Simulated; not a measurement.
# Simulated STM of Re(0001)-(2x1)-Ce surface alloy, part 2 of 3

Wanted: filled- and empty-state images of Re(0001)-(2x1)-Ce surface alloy.

Plane-wave DFT, PBE, built-in PAW (the session's first sound run).

So far, work function, upper face (eV): step 2 (relaxation) 2.70.

## (3) Images and spectra

This step: plane-wave DFT, PBE, built-in PAW; Tersoff-Hamann images.

In the Tersoff-Hamann model the current follows the density of the states between the Fermi level and the bias, at the tip's place. That density is a faint tail, so the mesh is dense, empty bands are added and converged tightly, and narrow windows give the spectrum.

input.yaml

```yaml
crystal:
  lattice:
    - [5.52, 0.0, 0.0]
    - [1.38, 2.3902301144, 0.0]
    - [0.0, 0.0, 24.8341]
  atoms:
    - { symbol: Re, position: [0.33333333, 0.66666667, 0.3422713124] }
    - { symbol: Re, position: [0.83333333, 0.66666667, 0.3422713124] }
    - { symbol: Re, position: [0.0, 0.0, 0.4320148505] }
    - { symbol: Re, position: [0.5, 0.0, 0.4320148505] }
    - { symbol: Re, position: [0.3419793924, 0.6583434756, 0.5232275365] }
    - { symbol: Re, position: [0.82808682, 0.6722023246, 0.5224680585] }
    - { symbol: Re, position: [0.0109743719, -0.0106905753, 0.6060582929] }
    - { symbol: Ce, position: [0.4918574864, 0.0081504444, 0.6460701567] }
kpoints:
  mp_grid: { grid: [12, 24, 1] }
hamiltonian:
  xc: pbe
scf:
  occupations: { method: fermi_dirac, width: 0.05 }
  convergence: { dr2_threshold: 1.0e-09 }
  n_extra_bands: 18
efield:
  axis: 3
  dipole_correction: true
  ramp_position: 0.97
  ramp_width: 0.06
output:
  band_densities:
    - { e_range: [-0.05, 0] }
    - { e_range: [-0.4, 0] }
    - { e_range: [-1.2, 0] }
    - { e_range: [0, 0.05] }
    - { e_range: [0, 0.4] }
    - { e_range: [0, 1.2] }
    - { e_range: [-2.0, -1.8] }
    - { e_range: [-1.8, -1.6] }
    - { e_range: [-1.6, -1.4] }
    - { e_range: [-1.4, -1.2] }
    - { e_range: [-1.2, -1.0] }
    - { e_range: [-1.0, -0.8] }
    - { e_range: [-0.8, -0.6] }
    - { e_range: [-0.6, -0.4] }
    - { e_range: [-0.4, -0.2] }
    - { e_range: [-0.2, 0.0] }
    - { e_range: [0.0, 0.2] }
    - { e_range: [0.2, 0.4] }
    - { e_range: [0.4, 0.6] }
    - { e_range: [0.6, 0.8] }
    - { e_range: [0.8, 1.0] }
    - { e_range: [1.0, 1.2] }
    - { e_range: [1.2, 1.4] }
    - { e_range: [1.4, 1.6] }
    - { e_range: [1.6, 1.8] }
    - { e_range: [1.8, 2.0] }
  band_residual_tolerance: 0.0001
  dos: { projected: true, e_range: [-5, 4] }
  write_potential: true
  write_density: true
  volumetric_format: npy
```

Command:

```bash
dft run input.yaml --threads 2 --pin off --max-ram 3072MiB --backend cpu --events-out ev --progress --plain --runs-dir out
```

Numbers of over 12 decimals in the logs are rounded to 6 here.

The program printed:

```text
Ce: projections on atomic orbitals take those of the free atom [Kr 4d10] 4f1 5s2 5p6 5d1 6s2, of charge +0.00 (hamiltonian.pseudopotentials.projection_atoms); the dataset's partial waves leave at most 1.4e-5 of an orbital's norm unspanned inside its sphere
[...]
Crystal: 8 atoms, lattice volume = 327.663 Å³
Basis set: ecut = 420 eV, 6381 PW (Γ)
Bands: 77, of which v1, the nominal top of the filled ones, is band 59 counted from 1 (58 counted from 0)
Symmetry: 1 space group operations
[...]
k-points: 146 of 288 (time reversal used)
[...]
SCF iter   1: F=—  HF=-82647.914081 eV  |F-HF|=—  |Δ(HF+E_count)|=         —  Δρ=1.58e-2  dr2=1.10e1  ethr=1.77e-3  p=0.154 e·Å  D=8.49e-2 V/Å  ΔV_dip=-2.11 eV  dr2_dipole=3.88e0  V_vac-E_F(+/−)=2.75/4.86 eV  ⟨swp⟩=8.7  Hψ=53341  notcnv=0  defer=105
[...]
SCF iter  14: F=-82647.771310 eV  HF=-82647.771310 eV  |F-HF|=1.16e-10  |Δ(HF+E_count)|=  2.62e-10  Δρ=1.99e-7  dr2=1.35e-10  ethr=1.00e-12  p=0.172 e·Å  D=9.51e-2 V/Å  ΔV_dip=-2.36 eV  dr2_dipole=1.14e-13  V_vac-E_F(+/−)=2.70/5.06 eV  ⟨swp⟩=17.1  Hψ=33867  notcnv=0
SCF 1 converged in 14 iterations: F = -82647.771310 eV  dr2 = 1.35e-10
[...]
NSCF: frozen V_eff on 113 k-points
efield: sawtooth ramp at fractional position 0.9700 (kept from the solve that this one continues, or follows in the run), width 0.0600; the density the first Hamiltonian is built on has a dipole p = 0.172 e·Å; the dipole correction subtracts the counter field D = 9.51e-2 V/Å, which shifts the + side's vacuum level by -2.36 eV against the − side's; the planar-averaged density in the ramp window peaks in size at 1.1e-6 e/Å³
WARN: The input density's exchange-correlation potential varies sharply where the density is thin. Do not read a vacuum level from v_tot or v_xc, or from such a field of the output density. On a cell that repeats whose density bears no net charge and no dipole along the vacuum's axis use v_es (v_loc + v_h of the components); under efield.dipole_correction with no amplitude use v_es + v_field, which holds any external [...]
SCF converged after 14 iterations
Free energy (F): -82647.771310 eV
[...]
Internal energy: -82647.682811 eV  (E = F + TS)
E sigma→0 (E₀):  -82647.727061 eV
Entropy (-TS):   -0.088499 eV (-11.062 meV/atom)
Fermi energy:    6.595071 eV
Dipole field:    D = 0.095051 V/Å  (p = 0.172117 e·Å, saw-weighted, corrected)
Work function:   Φ+ = 2.7034 eV   Φ− = 5.0639 eV
[...]
--- Band table (eV; the first three rows and the last of 146) ---
  k-point 0: bands = [... 55 lower, 6.0143, 6.3355, 6.3503, 6.7575, 6.8353, 6.8885, 6.9361, 7.0877, ... 14 higher]
  k-point 1: bands = [... 55 lower, 6.0263, 6.2810, 6.3944, 6.6183, 6.7477, 6.8716, 6.9464, 7.1381, ... 14 higher]
  k-point 2: bands = [... 55 lower, 5.9566, 6.1772, 6.2989, 6.4402, 6.7195, 6.8290, 6.9027, 7.1697, ... 14 higher]
  k-point 145: bands = [... 55 lower, 5.5473, 5.9020, 6.2230, 6.5052, 6.8362, 7.1024, 7.1055, 7.3542, ... 14 higher]
--- Band densities, each state counted as filled ---
  window                                       electrons  max residual (eV)  cut levels
  e_range: [-0.05, 0]                           0.562500             6.1e-6           0
  e_range: [-0.4, 0]                            4.118056             6.1e-6           0
  e_range: [-1.2, 0]                           11.708333             6.1e-6           0
  e_range: [0, 0.05]                            0.652778             1.2e-5           0
  e_range: [0, 0.4]                             5.625000             2.6e-5           0
  e_range: [0, 1.2]                            17.986111             5.0e-5           0
  e_range: [-2, -1.8]                           2.125000             2.9e-6           0
  e_range: [-1.8, -1.6]                         1.854167             2.9e-6           0
  e_range: [-1.6, -1.4]                         2.513889             2.7e-6           0
  e_range: [-1.4, -1.2]                         2.430556             2.9e-6           0
  e_range: [-1.2, -1]                           2.111111             2.7e-6           0
  e_range: [-1, -0.8]                           1.756944             2.9e-6           0
  e_range: [-0.8, -0.6]                         1.937500             3.2e-6           0
  e_range: [-0.6, -0.4]                         1.784722             3.2e-6           0
  e_range: [-0.4, -0.2]                         2.201389             3.4e-6           0
  e_range: [-0.2, 0]                            1.916667             6.1e-6           0
  e_range: [0, 0.2]                             2.444444             2.6e-5           0
  e_range: [0.2, 0.4]                           3.180556             2.6e-5           0
  e_range: [0.4, 0.6]                           3.013889             5.0e-5           0
  e_range: [0.6, 0.8]                           3.625000             4.8e-5           0
  e_range: [0.8, 1]                             3.048611             4.3e-5           0
  e_range: [1, 1.2]                             2.673611             4.5e-5           0
  e_range: [1.2, 1.4]                           2.444444             3.6e-5           0
  e_range: [1.4, 1.6]                           1.854167             2.6e-5           0
  e_range: [1.6, 1.8]                           2.250000             1.8e-5           0
  e_range: [1.8, 2]                             1.756944             1.6e-5           0
```

Elapsed: 3 min, on 2 threads of AMD EPYC 9R45, shared host; peak memory 2.4 GiB.

This step gave:

```
energy at zero smearing        : -82647.7271 eV
work function, upper face      : 2.703 eV
work function, lower face      : 5.064 eV
dipole along the normal        : 0.1721 e·Å
decay constant at -0.05 V      : 0.9654 Å⁻¹
decay constant at -0.4 V       : 0.8504 Å⁻¹
decay constant at -1.2 V       : 0.8823 Å⁻¹
decay constant at +0.05 V      : 0.9001 Å⁻¹
decay constant at +0.4 V       : 0.8170 Å⁻¹
decay constant at +1.2 V       : 0.6215 Å⁻¹
step between the vacuum levels : -2.361 eV
```

Tip height over the top atom over a1 and a2. Constant current at the density 4.200e-05 e/Å^3, sample bias +0.05 V.

Ten even steps from '_' (3.38 Å) to '@' (3.64 Å):
```
==++++++****++==--::::::::::::--------==
==++++**********++==--::::::::::::::----
--==++**########**++==--::......::::::--
--==++**####%%%%##**++==::::........::::
::--==++##%%%%%%%%##**++--::............
..::==++**##%%@@@@%%##**==--::....____..
..::--==**##%%@@@@@@%%##++==::....______
__..::--++**%%@@@@@@@@%%**++--::..______
____..::==**##%%@@@@@@%%##**==--::..____
______..--==**%%@@@@@@@@%%##++==::..____
________::--++##%%@@@@@@%%##**==--::..__
________..::==**##%%@@@@%%##**++==--::..
..________..::==**##%%%%%%%%##++==--::..
....________..--++**##%%%%####**++==--::
::::..______..::--++**########**++==----
--::::....____..::==++****##****++====--
------::::........::==++++****++++======
======----::......::--====++++++++======
==========--::::....::----==============
==++++++++====--::::::::::----==========
```
Columns: a1 from 0 to 0.95; rows upwards: a2 from 0 to 0.95.

Tip height over the top atom over a1 and a2. Constant current at the density 3.109e-03 e/Å^3, sample bias +1.2 V.

Ten even steps from '_' (3.20 Å) to '@' (3.69 Å):
```
__..::--++**##%%@@@@@@@@%%##**++--::..__
__..::--++**##%%@@@@@@@@%%##**++--::____
__..::--++**%%%%@@@@@@@@%%##**++--::____
__..::--++**%%%%@@@@@@@@%%##**++--::____
__..::--++**%%@@@@@@@@@@%%##**++--::____
____::--++**%%@@@@@@@@@@%%##**++--::____
____::--++**%%@@@@@@@@@@%%##**++--::____
____::--++**%%@@@@@@@@@@%%##**++--::____
____::--++**%%@@@@@@@@@@%%##**++--::____
____..--++**##%%@@@@@@@@%%##**++--::____
____..--++**##%%@@@@@@@@%%##**++--::____
____..--++**##%%@@@@@@@@%%%%**++--::____
____..--==**##%%@@@@@@@@%%%%**++--::____
____..--==**##%%@@@@@@@@%%%%**++--::____
____::--==**##%%@@@@@@@@%%##**++--::..__
____::--++**##%%@@@@@@@@%%##**++--::..__
__..::--++**##%%@@@@@@@@%%##**++--::..__
__..::--++**##%%@@@@@@@@%%##**++--::..__
__..::--++**##%%@@@@@@@@%%##**++--::..__
__..::--++**##%%@@@@@@@@%%##**++--::..__
```
Columns: a1 from 0 to 0.95; rows upwards: a2 from 0 to 0.95.

Tip height over the top atom over a1 and a2. Constant current at the density 3.463e-05 e/Å^3, sample bias -0.05 V.

Ten even steps from '_' (3.28 Å) to '@' (3.62 Å):
```
%%@@@@@@@@%%##++--::______..--==++**##%%
%%@@@@@@@@@@%%**++--..______::--++**##%%
%%@@@@@@@@@@%%##**==::..____..--==++**##
%%%%@@@@@@@@@@%%##++==::..__..::--++**##
##%%@@@@@@@@@@@@%%**++--::....::--==++**
####%%@@@@@@@@@@%%##**==--::::::--==++**
**##%%%%@@@@@@@@@@%%##**==--------==++**
**####%%%%@@@@@@@@%%##**++==------==++++
****######%%%%@@@@%%%%##**++========++++
********####%%%%%%%%%%####**++++++++++++
************####%%%%%%%%##****++++++++**
********++******############************
******++++++++++****##########**********
####****++======++++****################
######**++==------==++******############
%%####**++==--::::--====++****########%%
%%%%%%##**++--::..::::--==++****####%%%%
%%%%%%%%##**==::......::--==++**####%%%%
%%@@@@%%##**++--..____..::--==++**##%%%%
@@@@@@@@%%##**==::..____..::--++**####%%
```
Columns: a1 from 0 to 0.95; rows upwards: a2 from 0 to 0.95.

Tip height over the top atom over a1 and a2. Constant current at the density 2.750e-04 e/Å^3, sample bias -0.4 V.

Ten even steps from '0' (3.41 Å) to '9' (3.58 Å):
```
78899875420000123456
78999986431000123456
78899987542000012346
67899998653100012345
67899999764210012345
56789999865321112334
56789999875421112334
56678999876532222334
45677889886543222334
45567788877644333334
45566677776654333344
55555666666654444444
55555555565554444445
56555544455544444455
66665544444444444556
66665543333334444556
77776543222223344566
77777643211122344566
78887654210011234566
78888764310001234456
```
Columns: a1 from 0 to 0.95; rows upwards: a2 from 0 to 0.95.

Density over a1 and a2. Constant height 3.5 Å over the top atom, sample bias -1.2 V.

Ten even steps from '0' (3.46 × 1e-4 e/Å³) to '9' (4.83 × 1e-4 e/Å³):
```
89999864310001234678
89999875320000134567
89999986421000124567
88999987532100124567
78999997643111123567
78899998754211123456
77889998764322223456
67788888765432234456
67777887765443334556
67777777766544344556
66766666665544444566
67666655555554455566
77766554444445555667
77765544334444556667
77766543323344556677
88776543222234456677
88876542111123456778
89887643110112356678
89987653100012345678
99998754210001245678
```
Columns: a1 from 0 to 0.95; rows upwards: a2 from 0 to 0.95.

The local density of states 4 A over the top atom by energy, zero at the Fermi level; values in e/(Å³ eV):

```
energy (eV)  mean over the cell  over Ce (atom 8)  over Re (atom 7)
      -1.90              1.4e-5            1.2e-5            1.7e-5
      -1.70              1.3e-5            9.8e-6            1.4e-5
      -1.50              4.5e-5            3.6e-5            5.2e-5
      -1.30              5.7e-5            4.7e-5            6.5e-5
      -1.10              5.8e-5            4.6e-5            6.8e-5
      -0.90              5.5e-5            3.6e-5            7.1e-5
      -0.70              9.0e-5            7.0e-5            1.1e-4
      -0.50              8.5e-5            7.5e-5            9.4e-5
      -0.30              3.1e-4            3.0e-4            3.2e-4
      -0.10              2.8e-4            2.4e-4            3.1e-4
      -0.03              2.7e-4            2.0e-4            3.1e-4
       0.03              3.4e-4            3.2e-4            3.5e-4
       0.10              3.3e-4            3.1e-4            3.3e-4
       0.30              4.1e-4            4.6e-4            3.4e-4
       0.50              8.8e-4           0.00108            6.8e-4
       0.70             0.00127           0.00147           0.00108
       0.90             0.00160           0.00193           0.00129
       1.10             0.00396           0.00476           0.00320
       1.30             0.00123           0.00147           0.00101
       1.50             0.00214           0.00279           0.00151
       1.70             0.00513           0.00738           0.00296
       1.90             0.00504           0.00717           0.00298
```

States from 0 to 0.4 eV. Table of planar mean of the window's density by height over the top atom:

```
height over the top atom (Å)  planar mean of the window's density (e/Å³)
                        1.50                                     0.00944
                        1.75                                     0.00599
                        2.00                                     0.00389
                        2.25                                     0.00255
                        2.50                                     0.00169
                        2.75                                     0.00112
                        3.00                                      7.5e-4
                        3.25                                      5.0e-4
                        3.50                                      3.3e-4
                        3.75                                      2.2e-4
                        4.00                                      1.5e-4
                        4.25                                      9.8e-5
                        4.50                                      6.5e-5
                        4.75                                      4.3e-5
                        5.00                                      2.8e-5
                        5.25                                      1.9e-5
                        5.50                                      1.2e-5
                        5.75                                      7.9e-6
                        6.00                                      5.2e-6
                        6.25                                      3.4e-6
                        6.50                                      2.2e-6
                        6.75                                      1.4e-6
                        7.00                                      9.2e-7
```

Projected DOS per atom over height of the atomic layer and energy from the Fermi level. Layers: Re2 Re2 Re2 Re Ce from below.

Ten even steps from '0' (0.1 states/eV) to '9' (11.1 states/eV), each cell a mean:
```
00001
00002
00003
00006
00009
00007
00006
00002
00001
10001
11010
21010
10010
10010
00010
00010
00000
10110
00100
00000
00000
00000
```
Columns: height of the atomic layer (Å) from 8.5 to 16.0 (not evenly spaced); rows upwards: energy from the Fermi level (eV) from -4.97 to 2.31.

Band density in the ca plane at fractional y = 0.000, with atoms of Re and Ce within 0.2 Å of it.

Ten steps, logarithmic in the rise over the least value, from '0' (0.00 Å⁻³) to '9' (0.16 Å⁻³), each cell a mean:
```
11211112332111111113343332211000000000000000
12221112332111122111233222211000000000000000
12222111221011222110122222111000000000000000
12222111111112222210112222110000000000000000
22222211222112222211112333210000000000000000
12222111343211111211124554310000000000000000
11111112333321111112246896310000000000000000
11111123433321111222247997410000000000000000
11111123343211112221225786310000000000000000
12212111333111222221112444311000000000000000
12222211222112332211112223211000000000000000
12222211222112332211122222211000000000000000
11222111232111122212332232211000000000000000
11111111233211111113443332211000000000000000
11111112333210111114443332211000000000000000
```
Columns run along c (16.0 Å, from fractional 0.30 to 0.95 of the cell), rows up along a (5.5 Å). Atoms in or near the plane, at fractional coordinates: Re at (0.43, 0.00), Re at (0.43, 0.50), Re at (0.61, 0.01), Ce at (0.65, 0.49).

Band density in the ca plane at fractional y = 0.000, with atoms of Re and Ce within 0.2 Å of it.

Ten steps, logarithmic in the rise over the least value, from '0' (0.00 Å⁻³) to '9' (0.70 Å⁻³), each cell a mean:
```
12222123444321122224554332211000000000000000
22222222444222233223554332211000000000000000
23333212333222343322344322211000000000000000
23443211232213443322233322211000000000000000
23333222343212333321123333211000000000000000
22222223455322222222234565321000000000000000
12222224455421112222357897421000000000000000
12222124544421112222357997421000000000000000
22222224554321122222246786421000000000000000
23333323454222333321223454321000000000000000
23444322333112444321223333221000000000000000
23443322332112443222344333221000000000000000
22333222343212233223454433221000000000000000
22222223454321122124555433211000000000000000
12221123444321111124555433211000000000000000
```
Columns run along c (16.0 Å, from fractional 0.30 to 0.95 of the cell), rows up along a (5.5 Å). Atoms in or near the plane, at fractional coordinates: Re at (0.43, 0.00), Re at (0.43, 0.50), Re at (0.61, 0.01), Ce at (0.65, 0.49).

Band density in the ca plane at fractional y = 0.000, with atoms of Re and Ce within 0.2 Å of it.

Ten steps, logarithmic in the rise over the least value, from '0' (0.00 × 1e-1 Å⁻³) to '9' (9.66 × 1e-1 Å⁻³), each cell a mean:
```
33433346666643333346766643221100000000000000
34444445666544444445666543221100000000000000
35555434455434555434455443221000000000000000
45665433444334565433344433221000000000000000
35555434455434565432234443321000000000000000
34444445666544444332335665421000000000000000
33433345666643333333357897421000000000000000
33433345666542222333468997521000000000000000
34444345666543334332346886421000000000000000
34555444565434455432234555421000000000000000
45665433444334565432344444321100000000000000
45665433444334555433455543321100000000000000
34555444565433444444666543321100000000000000
34444346766543333346776543321100000000000000
33333346666643222346767643321100000000000000
```
Columns run along c (16.0 Å, from fractional 0.30 to 0.95 of the cell), rows up along a (5.5 Å). Atoms in or near the plane, at fractional coordinates: Re at (0.43, 0.00), Re at (0.43, 0.50), Re at (0.61, 0.01), Ce at (0.65, 0.49).

By hand: a state at energy E under a flat barrier decays with κ = 0.512 √(barrier in eV) Å⁻¹. For the window at +0.05 V the mean barrier is 2.70 − (+0.03) = 2.68 eV, so κ = 0.84 Å⁻¹ for states at the zone centre; the fit gives 0.90 Å⁻¹. It is larger, as for states with momentum along the surface, which decay faster.

Over the biases and setpoints the corrugation runs from 0.17 to 0.49 Å.

[end of part 2 of 3]

[Logs are printed without paths, hosts, clocks, repeated set-up lines and the standing remarks that a program may print on its own settings, such as how far it seeks lower states.]

[Hosts, paths, dates, database ids (printed as entryN), source tags and the programs' standing remarks are cut or masked in the printed files.]
